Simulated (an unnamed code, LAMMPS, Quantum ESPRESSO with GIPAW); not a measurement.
# Si5Al8Sr5O27: from melt to NMR spectrum, part 3 of 3

LAMMPS, the unnamed code and Quantum ESPRESSO with GIPAW; PBE.

So far. Step 3 (Electric field gradients): ELF in the ab plane at fractional z = 0.395, with atoms of Si and Al and Sr and O within 0.2 Å of it. It is the smooth field of the valence electrons, not physical close to the nuclei.

## 5. Shieldings

Level of this step: DFT, PBE, plane-wave PAW (pslibrary 1.0.0 recipes), scalar-relativistic, GIPAW shieldings (Quantum ESPRESSO with GIPAW).

Linear response to a magnetic field of long wavelength gives the induced current, and from it the shielding tensor of every atom at once.

The input, nmr.in:

```
&inputgipaw
  job = 'nmr'
  prefix = 'x'
  tmp_dir = './tmp/'
  restart_mode = 'from_scratch'
  verbosity = 'low'
  q_gipaw = 0.01
  spline_ps = .true.
  conv_threshold = 1.0d-12
  use_nmr_macroscopic_shape = .false.
  pawproj(1) = .true.
  pawproj(2) = .true.
  pawproj(3) = .true.
  pawproj(4) = .true.
/
```

Started as:

```sh
mpirun -np 4 gipaw.x -in nmr.in > nmr.out
```

What it wrote:

```text
[banner, memory and clock lines left out]
[a note of our patched build left out]

     Parallelizing q-star over 1 images

     IMPORTANT: XC functional enforced from input :
     Exchange-correlation= PBE
                           (   1   4   3   4   0   0   0)
     Any further DFT definition will be discarded
     Please, verify this is what you really want

     Check: negative core charge=   -0.000003
[...]
projs nearly linearly dependent: l=0  n1,n2= 1, 2  s=  0.99266918
[...]
alpha_pv=     66.5224 eV

     spline_ps is .false., expect some extrapolation errors

     q-space interpolation up to    60.00 Rydberg

     GIPAW job: nmr
     NMR macroscopic correction: no
[...]
Computing the magnetic susceptibility     isolve=0    ethr=  0.1000E-11
     Starting from scratch
     k-point #    1 of     1      pool #  1

     End of magnetic susceptibility calculation

     f-sum rule (1st term):
          -251.0462          0.1928          0.1730
             0.1914       -251.0316          0.1843
             0.1759          0.1805       -251.0168

     f-sum rule (2nd term):
            -4.9540          0.0147         -0.0165
             0.0147         -4.9599          0.0059
            -0.0157          0.0063         -4.9409

     f-sum rule (should be  -256.0162):
          -256.0002          0.2075          0.1565
             0.2061       -255.9915          0.1902
             0.1602          0.1868       -255.9577

[... susceptibilities left out ...]
     Contributions to the NMR chemical shifts: -------------------------------

     Macroscopic shape contribution in ppm:                    0.00
             0.0000          0.0000          0.0000
             0.0000          0.0000          0.0000
             0.0000          0.0000          0.0000

     Core contribution in ppm:

     Atom  1  Si  pos: (  0.881061  0.427654  0.889783)  core sigma:         837.79
     Atom  2  Si  pos: (  0.201422  0.833951  0.805697)  core sigma:         837.79
     Atom  3  Si  pos: (  0.089641  0.633091  0.399661)  core sigma:         837.79
     Atom  4  Si  pos: (  0.726850  0.755400  0.891019)  core sigma:         837.79
     Atom  5  Si  pos: (  0.506420  0.641983  0.101698)  core sigma:         837.79
     Atom  6  Al  pos: (  0.867065  0.848001  0.574804)  core sigma:         766.76
     Atom  7  Al  pos: (  0.798585  0.272335  0.200464)  core sigma:         766.76
     Atom  8  Al  pos: (  0.728427  0.599039  0.403038)  core sigma:         766.76
     Atom  9  Al  pos: (  0.766417  0.257028  0.552255)  core sigma:         766.76
     Atom 10  Al  pos: (  0.056044  0.066710  0.402032)  core sigma:         766.76
     Atom 11  Al  pos: (  0.672865  0.910012  0.203267)  core sigma:         766.76
     Atom 12  Al  pos: (  0.460514  0.579249  0.719526)  core sigma:         766.76
     Atom 13  Al  pos: (  0.163529  0.560467  0.058035)  core sigma:         766.76
     Atom 14  Sr  pos: (  0.161049  0.307441  0.683508)  core sigma:        3441.03
     Atom 15  Sr  pos: (  0.548216  0.188837  0.862503)  core sigma:        3441.03
     Atom 16  Sr  pos: (  0.453700  0.900658  0.503419)  core sigma:        3441.03
     Atom 17  Sr  pos: (  0.435747  0.365603  0.381912)  core sigma:        3441.03
     Atom 18  Sr  pos: (  0.208638  0.040358  0.105296)  core sigma:        3441.03
     Atom 19  O   pos: (  0.769106  0.871242  0.024164)  core sigma:         271.07
     Atom 20  O   pos: (  0.215600  0.522852  0.484838)  core sigma:         271.07
     Atom 21  O   pos: (  0.040307  0.833178  0.713790)  core sigma:         271.07
     Atom 22  O   pos: (  0.967401  0.152763  0.206200)  core sigma:         271.07
     Atom 23  O   pos: (  0.714857  0.844339  0.724079)  core sigma:         271.07
[...]
Atom 45  O   pos: (  0.237709  0.156730  0.429290)  core sigma:         271.07

     Bare contribution in ppm:

[...]
Atom 21  O   pos: (  0.040307  0.833178  0.713790)  Total sigma:         167.01
[...]
O      21    anisotropy:     53.43    eta:    0.6985
[...]
Atom 22  O   pos: (  0.967401  0.152763  0.206200)  Total sigma:         142.72
[...]
O      22    anisotropy:    106.35    eta:    0.2120
[...]
Atom 23  O   pos: (  0.714857  0.844339  0.724079)  Total sigma:         182.47
[...]
O      23    anisotropy:     39.53    eta:    0.5048
[...]
Atom 24  O   pos: (  0.553979  0.658658  0.922092)  Total sigma:         163.31
[...]
O      24    anisotropy:     27.60    eta:    0.7895
[...]
Atom 25  O   pos: (  0.788278  0.340587  0.004430)  Total sigma:         182.62
[...]
O      25    anisotropy:     32.19    eta:    0.0498
[...]
Atom 26  O   pos: (  0.046509  0.570047  0.224500)  Total sigma:         198.43
[...]
O      26    anisotropy:     54.93    eta:    0.4095
[...]
Atom 27  O   pos: (  0.718381  0.828804  0.389528)  Total sigma:         140.21
[...]
O      27    anisotropy:     62.25    eta:    0.2409
[...]
Atom 28  O   pos: (  0.578062  0.579861  0.549614)  Total sigma:         181.09
[...]
O      28    anisotropy:    -24.90    eta:    0.4728
[...]
Atom 29  O   pos: (  0.397393  0.401928  0.782469)  Total sigma:          36.54
[...]
O      29    anisotropy:   -126.11    eta:    0.9424
[...]
Atom 30  O   pos: (  0.854163  0.344340  0.720597)  Total sigma:         195.11
[...]
O      30    anisotropy:     21.25    eta:    0.6688
[...]
Atom 31  O   pos: (  0.921085  0.653776  0.481694)  Total sigma:         164.93
[...]
O      31    anisotropy:     56.69    eta:    0.3747
[...]
Atom 32  O   pos: (  0.360602  0.522173  0.115818)  Total sigma:         182.70
[...]
O      32    anisotropy:    -19.56    eta:    0.2398
[...]
Atom 33  O   pos: (  0.854042  0.616731  0.882329)  Total sigma:         181.18
[...]
O      33    anisotropy:     79.83    eta:    0.2140
[...]
Atom 34  O   pos: (  0.898929  0.099980  0.513324)  Total sigma:         181.15
[...]
O      34    anisotropy:    -48.71    eta:    0.7638
[...]
Atom 35  O   pos: (  0.478162  0.824709  0.161655)  Total sigma:         157.70
[...]
O      35    anisotropy:     52.02    eta:    0.7866
[...]
Atom 36  O   pos: (  0.068603  0.402941  0.955534)  Total sigma:         191.29
[...]
O      36    anisotropy:     30.02    eta:    0.7902
[...]
Atom 37  O   pos: (  0.139103  0.820835  0.377543)  Total sigma:         169.84
[...]
O      37    anisotropy:     64.35    eta:    0.5455
[...]
Atom 38  O   pos: (  0.579093  0.188252  0.579708)  Total sigma:          48.80
[...]
O      38    anisotropy:    -91.33    eta:    0.7167
[...]
Atom 39  O   pos: (  0.171117  0.749812  0.977502)  Total sigma:         158.21
[...]
O      39    anisotropy:    -39.44    eta:    0.7494
[...]
Atom 40  O   pos: (  0.340303  0.745014  0.709343)  Total sigma:         149.57
[...]
O      40    anisotropy:     40.47    eta:    0.7164
[...]
Atom 41  O   pos: (  0.253699  0.059861  0.839930)  Total sigma:          86.13
[...]
O      41    anisotropy:     92.81    eta:    0.4678
[...]
Atom 42  O   pos: (  0.619219  0.160638  0.201468)  Total sigma:         181.69
[...]
O      42    anisotropy:    -32.70    eta:    0.5476
[...]
Atom 43  O   pos: (  0.641318  0.572554  0.213053)  Total sigma:         164.05
[...]
O      43    anisotropy:     54.20    eta:    0.4069
[...]
Atom 44  O   pos: (  0.782703  0.380661  0.384235)  Total sigma:         181.71
[...]
O      44    anisotropy:     46.20    eta:    0.9124
[...]
Atom 45  O   pos: (  0.237709  0.156730  0.429290)  Total sigma:          60.02
[...]
O      45    anisotropy:     43.44    eta:    0.4336
[...]
```

This build of gipaw.x prints that it isn't audited and that its numbers are no references by themselves.

The f-sum rule, a check on cutoff and mesh, is missed by at most 0.059 electrons on its diagonal, or 0.001 an atom. Its off-diagonal terms don't vanish on a single k-point.

## 6. NMR parameters atom by atom

To read the numbers as a spectroscopist would, each atom is sorted by its first and second neighbours.

Shifts follow from reference lines fitted to measured solids with this functional and these files. 29Si: δ = (307.6 − σ) / 1.246, zero at TMS, fitted to 11 measured sites in Al2Si2O5(OH)4, Al2SiO5, BaSiO3, Li2Si2O5, LiAlSi2O6, Mg3Si4O10(OH)2, Na2Si2O5, SiO2 and SrLi2SiO4 and others, with a scatter of 1.4 ppm (standard error over the points kept); 27Al: δ = (560.1 − σ) / 0.902, zero at aqueous Al3+, fitted to 7 measured sites in Al2O3, Al2PO4(OH)3, Al2SiO5, AlOOH, AlPO4 and Na2Al2B2O7, with a scatter of 4.0 ppm (standard error over the points kept). Those crystals were relaxed in atoms and cell by the unnamed code on the PAW set used for this model (soft_1). The σ that goes into the lines is σ_iso plus the shape term of a spherical sample, 8.2 ppm here. The silicon line rests on four-coordinate oxides alone. Of the shifts, some of 27Al (fitted from 12.6 to 70.3 ppm) lie beyond the fitted range, where the error can exceed the scatter.

The shieldings hold no macroscopic shape term. Neighbours count within bond cut-offs, each next neighbour once, also across a shared edge; Qn counts bridges to any network cation, and angles are those at anions between two network cations; modifiers count anions within a fixed reach (Li 2.6, Na and Ca 3.0, Sr 3.2, Ba 3.4, K 3.45 Å to O), and bonds to H stay out of an anion's mean; (×n) marks like atoms. Qn is a tetrahedron with n bridging anions; a number in brackets is a coordination number. C_Q is for 27Al, 17O and 87Sr.

| atom | surroundings | further | mean bond (Å) | bridge angle (°) | σ_iso (ppm) | span (ppm) | δ_iso (ppm) | C_Q (MHz) | η_Q |
| --- | --- | --- | --- | --- | --- | --- | --- | --- | --- |
| Si1 | Q4 | next 3 Al, 1 Si | 1.634 | 140 | 412.5 | 44.9 | -90.8 | - | - |
| Si2 | Q3 | next 3 Al | 1.638 | 153 | 414.5 | 66.1 | -92.3 | - | - |
| Si3 | Q3 | next 4 Al (an anion bridges three) | 1.656 | 136 | 404.3 | 98.1 | -84.2 | - | - |
| Si4 | Q4 | next 3 Al, 2 Si (an anion bridges three) | 1.643 | 136 | 410.5 | 96.9 | -89.1 | - | - |
| Si5 | Q4 | next 4 Al, 1 Si (an anion bridges three) | 1.659 | 125 | 401.5 | 67.1 | -81.9 | - | - |
| Al6 | Al[5] | next 4 Al, 3 Si (an anion bridges three) (a shared edge) | 1.883 | 151 | 519.0 | 62.0 | 36.4 | -3.03 | 0.61 |
| Al7 | Al[4] | next 4 Al, 1 Si (an anion bridges three) | 1.801 | 124 | 489.7 | 19.4 | 68.9 | 7.32 | 0.13 |
| Al8 | Al[5] | next 5 Al, 2 Si (an anion bridges three) (a shared edge) | 1.874 | 155 | 516.6 | 76.0 | 39.1 | -5.22 | 0.28 |
| Al9 | Al[4] | next 4 Al, 1 Si (an anion bridges three) | 1.777 | 163 | 485.5 | 70.3 | 73.5 | -8.42 | 0.57 |
| Al10 | Al[4] | next 3 Al, 1 Si (an anion bridges three) | 1.775 | 134 | 470.5 | 48.0 | 90.2 | -7.85 | 0.50 |
| Al11 | Al[4] | next 3 Al, 2 Si (an anion bridges three) | 1.794 | 119 | 483.7 | 72.0 | 75.6 | 10.13 | 0.43 |
| Al12 | Al[4] | next 1 Al, 3 Si (an anion bridges three) | 1.815 | 154 | 492.3 | 125.3 | 66.0 | 19.43 | 0.65 |
| Al13 | Al[4] | next 4 Si | 1.779 | 128 | 493.8 | 40.4 | 64.4 | 5.68 | 0.87 |
| Sr14 | Sr[6] | - | 2.572 | - | 2848 | 131 | - | 28.0 | 0.32 |
| Sr15 | Sr[8] | - | 2.822 | - | 2920 | 143 | - | -56.4 | 0.63 |
| Sr16 | Sr[8] | - | 2.740 | - | 2835 | 266 | - | 59.1 | 0.26 |
| Sr17 | Sr[8] | - | 2.702 | - | 2868 | 79 | - | 39.2 | 0.60 |
| Sr18 | Sr[6] | - | 2.628 | - | 2867 | 415 | - | -85.0 | 0.59 |
| O19 | bridging Al-O-Si | near 1 Sr | 1.693 | 137 | 193.3 | - | - | -4.23 | 0.14 |
| O20 | non-bridging Si-O | near 2 Sr | 1.610 | - | 111.4 | - | - | -3.62 | 0.39 |
| O21 | bridging Al-O-Si | - | 1.687 | 176 | 167.0 | - | - | -4.87 | 0.18 |
| O22 | bridging Al-O-Al | near 1 Sr | 1.771 | 125 | 142.7 | - | - | -2.69 | 0.15 |
| O23 | bridging Al-O-Si | near 2 Sr | 1.727 | 125 | 182.5 | - | - | -4.10 | 0.47 |
| O24 | O on 3 (AlSiSi) | - | 1.827 | - | 163.3 | - | - | 5.70 | 0.70 |
| O25 | bridging Al-O-Si | near 1 Sr | 1.699 | 137 | 182.6 | - | - | -3.92 | 0.64 |
| O26 | bridging Al-O-Si | - | 1.693 | 129 | 198.4 | - | - | -4.13 | 0.58 |
| O27 | O on 3 (AlAlAl) | near 1 Sr | 1.935 | - | 140.2 | - | - | -2.70 | 0.78 |
| O28 | bridging Al-O-Al | near 2 Sr | 1.790 | 168 | 181.1 | - | - | -3.53 | 0.26 |
| O29 | non-bridging Al-O | near 2 Sr | 1.702 | - | 36.5 | - | - | -1.62 | 0.51 |
| O30 | bridging Al-O-Si | near 2 Sr | 1.713 | 163 | 195.1 | - | - | -4.61 | 0.32 |
| O31 | O on 3 (AlAlSi) | - | 1.817 | - | 164.9 | - | - | 4.33 | 0.90 |
| O32 | bridging Al-O-Si | near 1 Sr | 1.707 | 126 | 182.7 | - | - | -4.03 | 0.38 |
| O33 | bridging Si-O-Si | - | 1.627 | 145 | 181.2 | - | - | -5.83 | 0.21 |
| O34 | O on 3 (AlAlAl) | - | 1.808 | - | 181.2 | - | - | 4.15 | 0.20 |
| O35 | bridging Al-O-Si | near 2 Sr | 1.762 | 107 | 157.7 | - | - | -3.61 | 0.73 |
| O36 | bridging Al-O-Si | near 1 Sr | 1.724 | 115 | 191.3 | - | - | -3.48 | 0.53 |
| O37 | bridging Al-O-Si | near 2 Sr | 1.738 | 144 | 169.8 | - | - | -4.28 | 0.55 |
| O38 | non-bridging Al-O | near 3 Sr | 1.727 | - | 48.8 | - | - | -1.94 | 0.66 |
| O39 | bridging Al-O-Si | near 1 Sr | 1.719 | 143 | 158.2 | - | - | -4.17 | 0.64 |
| O40 | bridging Al-O-Si | near 1 Sr | 1.698 | 141 | 149.6 | - | - | -4.42 | 0.63 |
| O41 | non-bridging Si-O | near 3 Sr | 1.662 | - | 86.1 | - | - | -3.07 | 0.19 |
| O42 | bridging Al-O-Al | near 2 Sr | 1.786 | 111 | 181.7 | - | - | 2.20 | 0.23 |
| O43 | bridging Al-O-Si | near 1 Sr | 1.710 | 142 | 164.0 | - | - | -4.09 | 0.22 |
| O44 | O on 3 (AlAlAl) | near 1 Sr | 1.855 | - | 181.7 | - | - | 3.15 | 0.38 |
| O45 | non-bridging Al-O | near 4 Sr | 1.754 | - | 60.0 | - | - | 2.11 | 0.64 |

Gathered by surroundings (P_Q = |C_Q| (1 + η²/3)^½):

| nucleus | surroundings | atoms | scale | mean (ppm) | range (ppm) | mean P_Q (MHz) |
| --- | --- | --- | --- | --- | --- | --- |
| 29Si | Q4 | 3 | δ_iso | -87.3 | -90.8 to -81.9 | - |
| 29Si | Q3 | 2 | δ_iso | -88.3 | -92.3 to -84.2 | - |
| 27Al | Al[4] | 6 | δ_iso | 73.1 | 64.4 to 90.2 | 10.32 |
| 27Al | Al[5] | 2 | δ_iso | 37.7 | 36.4 to 39.1 | 4.25 |
| 17O | non-bridging Al-O | 3 | σ_iso | 48.5 | 36.5 to 60.0 | 2.01 |
| 17O | non-bridging Si-O | 2 | σ_iso | 98.8 | 86.1 to 111.4 | 3.40 |
| 17O | O on 3 (AlSiSi) | 1 | σ_iso | 163.3 | - | 6.14 |
| 17O | O on 3 (AlAlSi) | 1 | σ_iso | 164.9 | - | 4.89 |
| 17O | O on 3 (AlAlAl) | 3 | σ_iso | 167.7 | 140.2 to 181.7 | 3.45 |
| 17O | bridging Al-O-Al | 3 | σ_iso | 168.5 | 142.7 to 181.7 | 2.83 |
| 17O | bridging Al-O-Si | 13 | σ_iso | 176.3 | 149.6 to 198.4 | 4.31 |
| 17O | bridging Si-O-Si | 1 | σ_iso | 181.2 | - | 5.88 |
| 87Sr | Sr[6] | 2 | σ_iso | 2858 | 2848 to 2867 | 59.15 |
| 87Sr | Sr[8] | 3 | σ_iso | 2874 | 2835 to 2920 | 53.76 |

Simulated spectrum: 29Si MAS at 10 kHz, 7.05 T (59.7 MHz), lines broadened by 4 ppm; rigid lattice, with dipolar and J couplings left out.

δ (ppm), intensity and a bar:
```
    -65.5       0.00 
    -66.7       0.00 
    -68.0       0.00 
    -69.2       0.01 
    -70.4       0.01 
    -71.7       0.01 
    -72.9       0.01 
    -74.2       0.01 
    -75.4       0.02 
    -76.6       0.03 #
    -77.9       0.06 ##
    -79.1       0.15 ####
    -80.4       0.34 ##########
    -81.6       0.58 #################
    -82.8       0.70 #####################
    -83.1       0.70 #####################
    -84.1       0.66 ####################
    -85.3       0.48 ##############
    -86.6       0.38 ###########
    -87.8       0.51 ###############
    -89.0       0.79 ########################
    -90.3       0.98 #############################
    -90.7       1.00 ##############################
    -91.5       0.95 #############################
    -92.7       0.71 #####################
    -94.0       0.38 ###########
    -95.2       0.15 #####
    -96.5       0.06 ##
    -97.7       0.03 #
    -98.9       0.02 #
   -100.2       0.02 
   -101.4       0.01 
   -102.7       0.01 
   -103.9       0.01 
   -105.1       0.01 
   -106.4       0.00 
   -107.6       0.00 
   -108.8       0.00
```

Well-separated maxima, weaker and overlapping ones left out (ppm: height): -83.1: 0.70, -90.7: 1.00.

Simulated spectrum: 27Al fast MAS, 18.8 T (208.7 MHz), central transition to second order, lines broadened by 6 ppm; rigid lattice, with dipolar and J couplings and satellite transitions left out.

δ (ppm), intensity and a bar:
```
    120.0       0.00 
    113.6       0.00 
    107.2       0.00 
    100.8       0.00 
     94.4       0.01 
     87.9       0.14 ####
     81.5       0.27 ########
     75.1       0.22 #######
     68.7       0.44 #############
     62.3       0.93 ############################
     59.7       1.00 ##############################
     55.9       0.72 ######################
     49.5       0.19 ######
     43.1       0.11 ###
     36.7       0.84 #########################
     35.1       0.97 #############################
     30.3       0.31 #########
     23.9       0.06 ##
     17.5       0.06 ##
     11.1       0.05 ##
      4.7       0.05 #
     -1.7       0.05 #
     -8.1       0.06 ##
    -14.5       0.03 #
    -20.9       0.02 #
    -27.3       0.02 #
    -33.7       0.02 #
    -40.1       0.02 
    -46.5       0.01 
    -52.9       0.01 
    -59.3       0.01 
    -65.7       0.01 
    -72.1       0.00 
    -78.5       0.00 
    -84.9       0.00 
    -91.3       0.00 
    -97.7       0.00 
   -103.5       0.00
```

Well-separated maxima, weaker and overlapping ones left out (ppm: height): 59.7: 1.00, 35.1: 0.97.

## 7. What came out

| Property | Result |
| --- | --- |
| non-bridging anions per network cation | 0.38 |
| 29Si in Q4 | 3 atoms, mean δ_iso -87.3 ppm |
| 29Si in Q3 | 2 atoms, mean δ_iso -88.3 ppm |
| 27Al, Al with 4 neighbours | 6 atoms, mean δ_iso 73.1 ppm, mean P_Q 10.32 MHz |
| 27Al, Al with 5 neighbours | 2 atoms, mean δ_iso 37.7 ppm, mean P_Q 4.25 MHz |
| 17O, non-bridging Al-O | 3 atoms, mean σ_iso 48.5 ppm, mean P_Q 2.01 MHz |
| 17O, non-bridging Si-O | 2 atoms, mean σ_iso 98.8 ppm, mean P_Q 3.40 MHz |
| 17O, O on 3 (AlSiSi) | 1 atom, mean σ_iso 163.3 ppm, mean P_Q 6.14 MHz |
| 17O, O on 3 (AlAlSi) | 1 atom, mean σ_iso 164.9 ppm, mean P_Q 4.89 MHz |
| 17O, O on 3 (AlAlAl) | 3 atoms, mean σ_iso 167.7 ppm, mean P_Q 3.45 MHz |
| 17O, bridging Al-O-Al | 3 atoms, mean σ_iso 168.5 ppm, mean P_Q 2.83 MHz |
| 17O, bridging Al-O-Si | 13 atoms, mean σ_iso 176.3 ppm, mean P_Q 4.31 MHz |
| 17O, bridging Si-O-Si | 1 atom, mean σ_iso 181.2 ppm, mean P_Q 5.88 MHz |
| 87Sr, Sr with 6 neighbours | 2 atoms, mean σ_iso 2858 ppm, mean P_Q 59.15 MHz |
| 87Sr, Sr with 8 neighbours | 3 atoms, mean σ_iso 2874 ppm, mean P_Q 53.76 MHz |

The 45 atoms fall into 14 classes of surroundings; 29Si covers δ_iso -92.3 to -81.9 ppm over Q4 and Q3. The mean 29Si shift doesn't fall clearly at every step from Q3 to Q4 here (+1.0 ppm per bridge), as the usual order would have it; the next neighbours differ from site to site, which moves the shift too. Higher coordination shields Al: the mean shift drops by 35 ppm for each further neighbour. Non-bridging oxygens have smaller couplings than bridging ones (mean P_Q 2.6 against 4.1 MHz), as their bonds to the modifiers are more ionic. Al-O-Si bridges have a mean P_Q of 4.3 MHz and Si-O-Si bridges 5.9 MHz, the drop that parts them in ¹⁷O MQMAS. The 87Sr classes overlap, and bond length explains only part of their spread (correlation with the shift (read from the shieldings) -0.60 over 5 atoms). The cell grew by 4.7 % in volume. A cell this small, quenched at 50 K/ps, samples local units but gives no reliable shares of them. Strain and the lack of motion tend to raise the couplings of tetrahedral and modifier sites above measured ones. Non-bridging oxygen on aluminium is rare in real glasses unless modifiers are in large excess, and a fast quench makes more of it. In tests on four oxide crystals this set-up gave field gradients 4 to 9 % above those of a second PAW code at oxygen, and 6 % below at Al in corundum. Semilocal functionals place the empty d states of Sr too low, which deshields neighbouring O and F too much. The response used a single k-point, (¼, ¼, ¼). In tests on three oxide cells of about 25 atoms that left errors of 1 to 3.5 ppm on Si and Al, under 1 ppm on B, Li and H and 5 to 12 ppm on O (r.m.s., against a shifted 2×2×2 mesh); other nuclei were not tested. Spans missed by up to 10 ppm on Si and Al and by tens of ppm on O, so none are given for anions.

[Banner, clock, file and message-heading lines were taken out of the pw.x and gipaw.x logs.]

[Logs are printed without paths, hosts, clocks, repeated set-up lines and the standing remarks that a program may print on its own settings, such as how far it seeks lower states.]

[Hosts, paths, dates, database ids (printed as entryN), source tags and the programs' standing remarks are cut or masked in the printed files.]

[Where a shifted k mesh is named, it is that of the shielding runs; field gradients and relaxations by the unnamed code can have run on the unshifted mesh.]

[This study's Quantum ESPRESSO runs used a patched development version (8.0dev).]
